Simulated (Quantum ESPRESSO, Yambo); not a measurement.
# MoS2 (2H monolayer): G0W0 with Yambo, start to end, part 3 of 3

Aim: the G0W0 gap of MoS2 (2H monolayer) on PBE, step by step.

Quantum ESPRESSO 7.5 and Yambo 5.3.0; PBE and many-body steps on it, plane waves. Known limits of the many-body steps: not at the basis limit; no spin-orbit coupling.

So far. Step 3 (Bands along the symmetry lines): The gap is 1.657 eV, as in the run before at this level. Step 4 (Empty states on the mesh, 9×9×1 mesh, 381 bands): On this mesh the gap is 1.657 eV.

**6. Screening and self-energy, 9×9×1 mesh, 89 bands, screening to 129.3 eV**

G0W0 replaces the xc potential by the self-energy, built once from these orbitals. Only a window of levels is corrected, while the sums run over the empty bands that the input names.

This step: G0W0 on PBE, plane waves, norm-conserving pseudopotentials.

gw1.in reads:

```
HF_and_locXC
gw0
dyson
ppa
em1d
rim_cut
rim_w
RandQpts= 3000000
RandGvec= 100 RL
CUTGeo= "slab z"
RandGvecW= 9 RL
EXXRLvcs= 72 Ry
VXCRLvcs= 288 Ry
Chimod= "HARTREE"
% BndsRnXp
 1 | 89 |
%
NGsBlkXp= 9.5 Ry
% LongDrXp
 1 | 1 | 0 |
%
% GbndRnge
 1 | 89 |
%
DysSolver= "n"
ExtendOut
PPAPntXp= 27.21138 eV
% QPkrange
 1 | 1 | 12 | 15 |
 12 | 12 | 12 | 15 |
%
```

Command:

```
> OMP_NUM_THREADS=1 mpirun -n 4 yambo -F gw1.in -J gw1 -C gw1 > gw1.log
```

The program printed:

```text
 Yambo, version 5.3.0

 [02] CORE Variables Setup
 =========================

  [... cell, symmetries and grids as in the set-up ...]

  [02.05] Energies & Occupations
  ==============================

  [X] === General ===
  [X] Electronic Temperature                        :  0.000000  0.000000 [eV K]
  [X] Bosonic    Temperature                        :  0.000000  0.000000 [eV K]
  [X] Finite Temperature mode                       : no
  [X] El. density                                   :  0.18495E+24 [cm-3]
  [X] Fermi Level                                   :  0.265291 [eV]

  [X] === Gaps and Widths ===
  [X] Conduction Band Min                           :  1.657320 [eV]
  [X] Valence Band Max                              :  0.000000 [eV]
  [X] Filled Bands                                  :  13
  [X] Empty Bands                                   :    14   381
  [X] Direct Gap                                    :  1.675645 [eV]
  [X] Direct Gap localized at k                     :  12
  [X] Indirect Gap                                  :  1.657320 [eV]
  [X] Indirect Gap between kpts                     :   1  12
  [X] Last valence band width                       :  0.962500 [eV]
  [X] 1st conduction band width                     :  1.095041 [eV]

 [03] Transferred momenta grid and indexing
 ==========================================

 IBZ Q-points                                      :  12
 BZ  Q-points                                      :   81

 K/Q-points units:
 rlu = crystal or reduced units; cc = cartesian coordinates; iku = interal k-units

 Q [ 1]         [rlu]:  0.000000  0.000000  0.000000
 Q [ 2]         [rlu]:  0.48303E-18  0.11111       0.0000
 Q [ 3]         [rlu]:  0.96605E-18  0.22222       0.0000
 Q [ 4]         [rlu]:  0.14491E-17  0.33333       0.0000
 Q [ 5]         [rlu]:  0.19321E-17  0.44444       0.0000
 Q [ 6]         [rlu]:  0.111111  0.111111  0.000000
 Q [ 7]         [rlu]:  0.111111  0.222222  0.000000
 Q [ 8]         [rlu]:  0.111111  0.333333  0.000000
 Q [ 9]         [rlu]:  0.111111  0.444444  0.000000
 Q [10]         [rlu]:  0.222222  0.222222  0.000000
 Q [11]         [rlu]:  0.222222  0.333333  0.000000
 Q [12]         [rlu]:  0.333333  0.333333  0.000000

 [04] Coloumb potential Random Integration (RIM)
 ===============================================

 Performing RIM of v_slab

  [04.01] RIM initialization
  ==========================

  * Diagonal components only detected *

  8 x (sBL volume)        :  0.025824 [a.u.]
  sBZ random points       :  3000000
  Points outside the sBZ  :  24001124
  RL volume               :  0.261470 [a.u.]
  Integrated volume       :  0.261458 [a.u.]

  [04.02] RIM integrals
  =====================

  Gamma point sphere radius             :  0.031447 [a.u.]
  Points outside the sphere             :  2398760
  [Int_sBZ(q=0) 1/q^2]*(Vol_sBZ)^(-1/3) =:  7.375427
                                 should be <:  7.795600

  Summary of Coulomb integrals for non-metallic bands |Q|[au] RIM/Bare

  Q [1] 0.100000E-4 0.946101 * Q [2] 0.133928 0.949275
  Q [6] 0.231971 1.008362 * Q [3] 0.267857 1.013051
  Q [7] 0.354341 1.014141 * Q [4] 0.401785 1.012628
  Q [10] 0.463942 1.010446 * Q [8] 0.482886 1.009794
  Q [5] 0.535714 1.008211 * Q [11] 0.583781 1.007028
  Q [9] 0.613737 1.006382 * Q [12] 0.695913 1.005001
  Non-periodic chartesian directions : none
  Optical renormalization            :  30.23562 [au]
  Polarizability dimension           : length

 [05] Coloumb potential CutOffslab
 =================================

 Cut directionsZ
 Slab Cutoff:Z
 Symmetry test passed : yes

 [06] Dipoles
 ============

  [06.01] Setup: observables and procedures
  =========================================

  [WARNING] [x,Vnl] slows the Dipoles computation. To neglect it rename the ns.kb_pp file

 [07] Dynamic Dielectric Matrix (PPA)
 ====================================

 [WR./gw1//ndb.pp]---------------------------------------------------------------
  Brillouin Zone Q/K grids (IBZ/BZ)                :   12   81   12   81
  RL vectors                                       :  12105 [WF]
  Coulomb cutoff potential                         : slab z
  Electronic Temperature                           :  0.000000 [K]
  Bosonic    Temperature                           :  0.000000 [K]
  PPA    diel. fun.  energies                      : Perdew, Burke & Ernzerhof(X)+Perdew, Burke & Ernzerhof(C)
  wavefunctions                                    : Perdew, Burke & Ernzerhof(X)+Perdew, Burke & Ernzerhof(C)
  Global Gauge                                     : length
  X matrix size                                    :   469
  X band range                                     :    1   89
  X e/h energy range                               : -1.000000 -1.000000 [eV]
  X Time ordering                                  : R
  X Hxc Kernel                                     : HARTREE
  X Drude frequency                                :  0.000000  0.000000
  X poles                                          :  100.0000 [o/o]
  RL vectors in the sum                            :  12105
  [r,Vnl] included                                 : yes
  Field direction                                  :  0.707107E-5  0.707107E-5   0.00000
  BZ energy Double Grid                            : no
  BZ energy DbGd points                            : 0
  BZ Q point size factor                           : -1.000000
  X Optical Averaged directions                    : none

 [08] Local Exchange-Correlation + Non-Local Fock
 ================================================

 [VXC] Plane waves :   78259
 [EXS] Plane waves :   9759

 QP @ state[ 1 ] K range:  1  1
 QP @ state[ 1 ] b range:  12  15
 QP @ state[ 2 ] K range:  12  12
 QP @ state[ 2 ] b range:  12  15

 [xc] Functional : Perdew, Burke & Ernzerhof(X)+Perdew, Burke & Ernzerhof(C)
 [xc] LIBXC used to calculate xc functional
  PP Number of Atomic Species                      :  2
  NLCC RL compoments                               :   78259
  PP Number of Atomic Species                      :  2
  NLCC RL compoments                               :   78259

 [xc] E_xc :  -12.42129 [Ha]
      E_xc :  -24.84259 [Ry]

  Local XC kind (lXC) : Perdew, Burke & Ernzerhof(X)+Perdew, Burke & Ernzerhof(C)
  Non-Local XC kind (nlXC) : Hartree-Fock

  Corrections @ K [1] :  [eV]
 <12|nlXC|12> = -17.85339 -0.17213E-17 <12|lXC|12> = -16.07683  0.18882E-15
 <13|nlXC|13> = -16.39048 -0.10010E-16 <13|lXC|13> = -15.34981  0.34708E-27
 <14|nlXC|14> = -11.13983  0.29096E-17 <14|lXC|14> = -15.61705 -0.56645E-15
 <15|nlXC|15> = -11.13983 -0.15861E-17 <15|lXC|15> = -15.61705  0.68269E-31

  Corrections @ K [12] :  [eV]
 <12|nlXC|12> = -17.64546  0.21270E-17 <12|lXC|12> = -14.49068 -0.47204E-16
 <13|nlXC|13> = -16.82098  0.22266E-17 <13|lXC|13> = -16.36228  0.40701E-31
 <14|nlXC|14> = -13.50364 -0.36193E-18 <14|lXC|14> = -17.57977 -0.18882E-15
 <15|nlXC|15> = -10.37212  0.13194E-17 <15|lXC|15> = -15.33106 -0.18882E-15

  [08.01] Hartree-Fock occupations report
  =======================================

  [Hartree-Fock] === General ===
  [Hartree-Fock] Electronic Temperature             :  0.000000  0.000000 [eV K]
  [Hartree-Fock] Bosonic    Temperature             :  0.000000  0.000000 [eV K]
  [Hartree-Fock] Finite Temperature mode            : no
  [Hartree-Fock] El. density                        :  0.18495E+24 [cm-3]
  [Hartree-Fock] Fermi Level                        :  0.265291 [eV]

  [Hartree-Fock] === Gaps and Widths ===
  [Hartree-Fock] Conduction Band Min                :  1.982786 [eV]
  [Hartree-Fock] Valence Band Max                   : -0.103593 [eV]
  [Hartree-Fock] Filled Bands                       :  13
  [Hartree-Fock] Empty Bands                        :    14   381
  [Hartree-Fock] Direct Gap                         :  2.335648 [eV]
  [Hartree-Fock] Direct Gap localized at k          :  11
  [Hartree-Fock] Indirect Gap                       :  2.086380 [eV]
  [Hartree-Fock] Indirect Gap between kpts          :   2   7
  [Hartree-Fock] Last valence band width            :  0.937076 [eV]
  [Hartree-Fock] 1st conduction band width          :  5.246799 [eV]

 [09] Dyson equation: Newton solver
 ==================================

  [09.01] RIM-W interpolation
  ===========================

  [WARNING] RIM-W works only for 2D semiconductors with slab cutoff
  Found compatible q grid: 2D
  q_min[ 1 ]:  0.11111      0.50282E-11   0.0000     [rlu]
   0.111111  0.055556  0.000000 [iku]
  q_min[ 2 ]:  0.48303E-18  0.11111       0.0000     [rlu]
   0.12084E-10  0.11111       0.0000     [iku]
  G-vectors :   9
  G-vectors loaded:   63
  Number of interpolated frequencies:  2

  Evaluating coefficients q = 0
  Evaluating coefficients q = 0

  [09.02] RIM-W integrals
  =======================

  8 x (sBL volume)        :  0.025824 [a.u.]
  sBZ random points       :  3000000
  Points outside the sBZ  :  24001124
  RL volume               :  0.261470 [a.u.]
  Integrated volume       :  0.261458 [a.u.]

  [09.03] RIM integrals
  =====================

  Comparison between head Wc = W - v averages: < Wc > [au] RIM-W/RIM

   < -Wc [Q = 1] > 0.287716E-1 0.430252E-4 * < -Wc [Q = 2] > 0.005260 0.005142
   < -Wc [Q = 3] > 0.001089 0.001072 * < -Wc [Q = 4] > 0.393814E-3 0.390394E-3
   < -Wc [Q = 5] > 0.185327E-3 0.184302E-3 * < -Wc [Q = 6] > 0.001542 0.001514
   < -Wc [Q = 7] > 0.543126E-3 0.537704E-3 * < -Wc [Q = 8] > 0.244538E-3 0.243093E-3
   < -Wc [Q = 9] > 0.128558E-3 0.128035E-3 * < -Wc [Q = 10] > 0.272124E-3 0.270498E-3
   < -Wc [Q = 11] > 0.147929E-3 0.147352E-3 * < -Wc [Q = 12] > 0.912661E-4 0.910109E-4

  Comparison between head Wc = W - v averages: < Wc > [au] RIM-W/RIM

   < -Wc [G = 1,G`=0] > 0.287716E-1 0.430252E-4 * < -Wc [G = 2,G`=0] >-0.001404 0.000000
   < -Wc [G = 3,G`=0] >-0.001404 0.000000 * < -Wc [G = 4,G`=0] >-0.596478E-6  0.00000
   < -Wc [G = 5,G`=0] >-0.596478E-6  0.00000 * < -Wc [G = 6,G`=0] > 0.102848E-3  0.00000
   < -Wc [G = 7,G`=0] > 0.102848E-3  0.00000 * < -Wc [G = 8,G`=0] >-0.150179E-4  0.00000
   < -Wc [G = 9,G`=0] >-0.150179E-4  0.00000

 [10] G0W0 (W PPA)
 =================

 [  GW  ] Bands range     :    1   89
 [GW/PPA] G damping       :  0.100000 [eV]

 QP @ state[ 1 ] K range:  1  1
 QP @ state[ 1 ] b range:  12  15
 QP @ state[ 2 ] K range:  12  12
 QP @ state[ 2 ] b range:  12  15

  Sc/G bands                                       :    1   89
  Sc/G damping                                     :  0.100000 ev
  Sc bands terminator                              : no
  Sx RL components                                 :   9759

  QP @ state[ 1 ] K range                          :  1  1
  QP @ state[ 1 ] b range                          :  12  15
  QP @ state[ 2 ] K range                          :  12  12
  QP @ state[ 2 ] b range                          :  12  15
  GF energies kind                                 : Perdew, Burke & Ernzerhof(X)+Perdew, Burke & Ernzerhof(C)
  GF WF`s kind                                     : Perdew, Burke & Ernzerhof(X)+Perdew, Burke & Ernzerhof(C)
  Xs energies kind                                 : Perdew, Burke & Ernzerhof(X)+Perdew, Burke & Ernzerhof(C)
  Xs WF`s kind                                     : Perdew, Burke & Ernzerhof(X)+Perdew, Burke & Ernzerhof(C)

 [14] Game Over & Game summary
```

Numbers from this step:

```
G0W0 gap on the points computed              : 2.627 eV
starting gap on the mesh                     : 1.657 eV
k of the valence top                         : 0.3333, 0.3333, 0
k of the conduction bottom                   : 0.3333, 0.3333, 0
least direct G0W0 gap on the computed points : 2.627 eV
Z at the valence top                         : 0.7518
Z at the conduction bottom                   : 0.7479
```

The gap on the mesh goes from 1.66 eV to 2.63 eV, a correction of +0.97 eV.

Limits: finite bands, cutoff and mesh; no spin-orbit coupling. v1 is the top filled band, c1 the lowest empty one. The levels before and after the correction (eV, zero at the valence-band top of each column):

|  | conduction bottom | valence top |
| --- | --- | --- |
| Kohn-Sham | 1.66 | 0.00 |
| G0W0 | 2.63 | 0.00 |

|  | level | energy (eV) |
| --- | --- | --- |
| Kohn-Sham | (0.333 0.333 0) v2 | -2.145 |
| Kohn-Sham | (0.333 0.333 0) v1 | -0.018 |
| Kohn-Sham | (0.333 0.333 0) c1 | 1.657 |
| Kohn-Sham | (0.333 0.333 0) c2 | 3.058 |
| G0W0 | (0.333 0.333 0) v2 | -2.667 |
| G0W0 | (0.333 0.333 0) v1 | 0.000 |
| G0W0 | (0.333 0.333 0) c1 | 2.627 |
| G0W0 | (0.333 0.333 0) c2 | 3.950 |

**7. Where the time went**

Times are wall times on the hardware named with each run, good to a factor of about two.

| step | time | memory (GiB) |
| --- | --- | --- |
| ground state | 23 s | 0.44 |
| bands along the symmetry lines | 10 s | 0.35 |
| empty states on the mesh | 3.4 min | 1.5 |

**8. Summary of results**

| Property | Result |
| --- | --- |
| PBE gap | 1.66 eV, indirect (only 18 meV under the direct gap) |
| G0W0 gap on the mesh | 2.63 eV |
| GW settings | 9×9×1 mesh, 89 bands, screening to 129.3 eV, Godby-Needs plasmon pole |
| known limits | not at the basis limit; no spin-orbit coupling |

In words: G0W0 moves the gap on the mesh from 1.66 eV to 2.63 eV (+0.97 eV), with Z of 0.75 and 0.75 at the edges. Only 2 of the mesh's irreducible points were corrected, so a valley elsewhere could overtake. The dearest step here is «screening and self-energy». Against experiment, by G0W0@PBE: the direct gap of 2.63 eV lies +0.47 eV from the measured 2.161 ± 0.003 eV (electronic, 4 K, encapsulated, 2019); the gap of 2.63 eV lies +0.93 eV from the measured 1.7 eV (electronic, 4.3 K, on graphite, 2024); the gap of 2.63 eV lies −0.07 eV from the measured 2.7 ± 0.01 eV (electronic, 80 K, on SiO2/Si, 2017); the direct gap of 2.63 eV lies +0.81 eV from the measured 1.82 eV (exciton, 2016); the direct gap of 2.63 eV lies +0.80 eV from the measured 1.83 eV (exciton, on fused silica, 2014). An exciton line or allowed optical edge lies below the quasiparticle gap by the binding energy; a forbidden edge can push the onset above it. The computed sheet is free-standing; a substrate or cover screens it further and lowers both gap and binding, while the exciton line moves little. The calculation has static nuclei and no excitons; a measured gap holds zero-point and thermal motion, which mostly lowers it. A miss this large is more than these effects usually give: the weak screening of a free sheet binds excitons tightly, and optical edges lie far under the quasiparticle gap. Bands and cutoff are finite, so the gap is not at the basis limit. The miss can reach some tenths of an eV and take either sign; the mesh is an error of its own. In the G0W0 run levels were corrected at 2 k points alone, so a gap called «on the mesh» is the least over those, and an edge elsewhere would be missed. The many-body steps are scalar-relativistic: spin-orbit coupling is not in them.

[Paths, hosts, dates, memory and timing lines, banners, echoed tables and standing remarks are left out of the program output.]

[Logs are printed without paths, hosts, clocks, repeated set-up lines and the standing remarks that a program may print on its own settings, such as how far it seeks lower states.]

[Runs of the session that timed out or met a known fault of the program may be left out.]

[Hosts, paths, dates, database ids (printed as entryN), source tags and the programs' standing remarks are cut or masked in the printed files.]
